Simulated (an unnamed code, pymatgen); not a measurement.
**Powder pattern of Sr2PH**

```cif
data_sample
_cell_length_a 4.38311
_cell_length_b 4.38311
_cell_length_c 19.33487
_cell_angle_alpha 90.0000
_cell_angle_beta 90.0000
_cell_angle_gamma 120.0000
_space_group_name_H-M_alt 'R-3m'
_space_group_IT_number 166
loop_
_space_group_symop_operation_xyz
  'x,y,z'
  '-x,-y,-z'
  '-y,x-y,z'
  'y,-x+y,-z'
  '-x+y,-x,z'
  'x-y,x,-z'
  'y,x,-z'
  '-y,-x,z'
  'x-y,-y,-z'
  '-x+y,y,z'
  '-x,-x+y,-z'
  'x,x-y,z'
  'x+666667/1000000,y+333333/1000000,z+333333/1000000'
  '-x+666667/1000000,-y+333333/1000000,-z+333333/1000000'
  '-y+666667/1000000,x-y+333333/1000000,z+333333/1000000'
  'y+666667/1000000,-x+y+333333/1000000,-z+333333/1000000'
  '-x+y+666667/1000000,-x+333333/1000000,z+333333/1000000'
  'x-y+666667/1000000,x+333333/1000000,-z+333333/1000000'
  'y+666667/1000000,x+333333/1000000,-z+333333/1000000'
  '-y+666667/1000000,-x+333333/1000000,z+333333/1000000'
  'x-y+666667/1000000,-y+333333/1000000,-z+333333/1000000'
  '-x+y+666667/1000000,y+333333/1000000,z+333333/1000000'
  '-x+666667/1000000,-x+y+333333/1000000,-z+333333/1000000'
  'x+666667/1000000,x-y+333333/1000000,z+333333/1000000'
  'x+333333/1000000,y+666667/1000000,z+666667/1000000'
  '-x+333333/1000000,-y+666667/1000000,-z+666667/1000000'
  '-y+333333/1000000,x-y+666667/1000000,z+666667/1000000'
  'y+333333/1000000,-x+y+666667/1000000,-z+666667/1000000'
  '-x+y+333333/1000000,-x+666667/1000000,z+666667/1000000'
  'x-y+333333/1000000,x+666667/1000000,-z+666667/1000000'
  'y+333333/1000000,x+666667/1000000,-z+666667/1000000'
  '-y+333333/1000000,-x+666667/1000000,z+666667/1000000'
  'x-y+333333/1000000,-y+666667/1000000,-z+666667/1000000'
  '-x+y+333333/1000000,y+666667/1000000,z+666667/1000000'
  '-x+333333/1000000,-x+y+666667/1000000,-z+666667/1000000'
  'x+333333/1000000,x-y+666667/1000000,z+666667/1000000'
loop_
_atom_site_label
_atom_site_type_symbol
_atom_site_fract_x
_atom_site_fract_y
_atom_site_fract_z
_atom_site_occupancy
  Sr1 Sr 0.333333 0.666667 0.91418 1
  P1 P 0.666667 0.333333 0.833333 1
  H1 H 0.000000 0.000000 0.000000 1
```

A made-up structure: cell and coordinates come from a PBE relaxation of a made-up starting structure.

Q: Which lines appear with neutrons of λ = 1 Å between 1° and 45°, and how strong are they (lines of intensity 1 or more; no thermal factor)?

| 2θ (°) | d (Å) | I | hkl |
| --- | --- | --- | --- |
| 8.899 | 6.4450 | 58.8 | 003 |
| 15.429 | 3.7248 | 48.8 | 101 |
| 16.271 | 3.5333 | 94.0 | 012 |
| 17.852 | 3.2225 | 25.9 | 006 |
| 19.283 | 2.9854 | 100.0 | 104 |
| 21.273 | 2.7089 | 21.0 | 015 |
| 25.873 | 2.2334 | 25.8 | 107 |
| 26.376 | 2.1916 | 54.8 | 110 |
| 26.917 | 2.1483 | 3.5 | 009 |
| 27.889 | 2.0749 | 37.5 | 113 |
| 28.394 | 2.0387 | 46.9 | 018 |
| 30.699 | 1.8889 | 12.9 | 021 |
| 31.147 | 1.8624 | 26.8 | 202 |
| 32.033 | 1.8122 | 50.5 | 116 |
| 32.881 | 1.7666 | 36.0 | 024 |
| 33.742 | 1.7229 | 22.5 | 1 0 10 |
| 34.131 | 1.7038 | 8.6 | 205 |
| 36.157 | 1.6112 | 9.8 | 0 0 12 |
| 36.538 | 1.5950 | 15.9 | 0 1 11 |
| 37.282 | 1.5643 | 13.0 | 027 |
| 38.042 | 1.5341 | 11.1 | 119 |
| 39.141 | 1.4927 | 25.9 | 208 |
| 40.909 | 1.4308 | 15.2 | 211 |
| 41.259 | 1.4192 | 32.1 | 122 |
| 42.331 | 1.3848 | 3.5 | 1 0 13 |
| 42.634 | 1.3754 | 44.9 | 214 |
| 43.327 | 1.3544 | 14.3 | 0 2 10 |
| 43.643 | 1.3451 | 11.0 | 125 |

The strongest lines are 104 at 19.28°, 012 at 16.27° and 003 at 8.90°. Calculated with pymatgen: kinematic powder neutron diffraction, constant wavelength, bound coherent scattering lengths of natural elements, Lorentz factor 1/(sin² θ cos θ), nuclear scattering alone. In this Laue class inequivalent planes fall at the same angle; a line is named by one strong member, which may differ between radiations.

Intensity goes as |F|² × multiplicity × Lorentz factor, with F = Σ b exp(−B s²) × Σ exp 2πi(hx + ky + lz) over the elements, s = sin θ/λ (b in fm):

| hkl | s (Å⁻¹) | Sr: b·T × phase sum | P: b·T × phase sum | H: b·T × phase sum | abs F | m | L | I |
| --- | --- | --- | --- | --- | --- | --- | --- | --- |
| 104 | 0.167 | 7.02 × (5.99) | 5.13 × (3.00) | -3.74 × (3.00) | 46.2 | 6 | 36.2 | 100.0 |
| 015 | 0.185 | 7.02 × (0.47) | 5.13 × (-3.00) | -3.74 × (3.00) | 23.3 | 6 | 29.9 | 21.0 |
| 116 | 0.276 | 7.02 × (-5.97) | 5.13 × (3.00) | -3.74 × (3.00) | 37.8 | 12 | 13.7 | 50.5 |

For 104, |F| is 67 % of what all atoms in phase would give; for 015 it is 34 %.

Run times and hardware (Sr2PH), all on 4 threads of Arm Neoverse V2, shared host:

| program | run | level | atoms | k-mesh | cutoff | wall time |
| --- | --- | --- | --- | --- | --- | --- |
| pymatgen | neutron powder pattern | – | – | – | – | 1.3 s |
| unnamed code | cell relaxation | PBE | 4 | 8×8×8 | 420 eV | 14 s |

[Logs are printed without paths, hosts, clocks, repeated set-up lines and the standing remarks that a program may print on its own settings, such as how far it seeks lower states.]

[A formula made up here can match a known compound.]
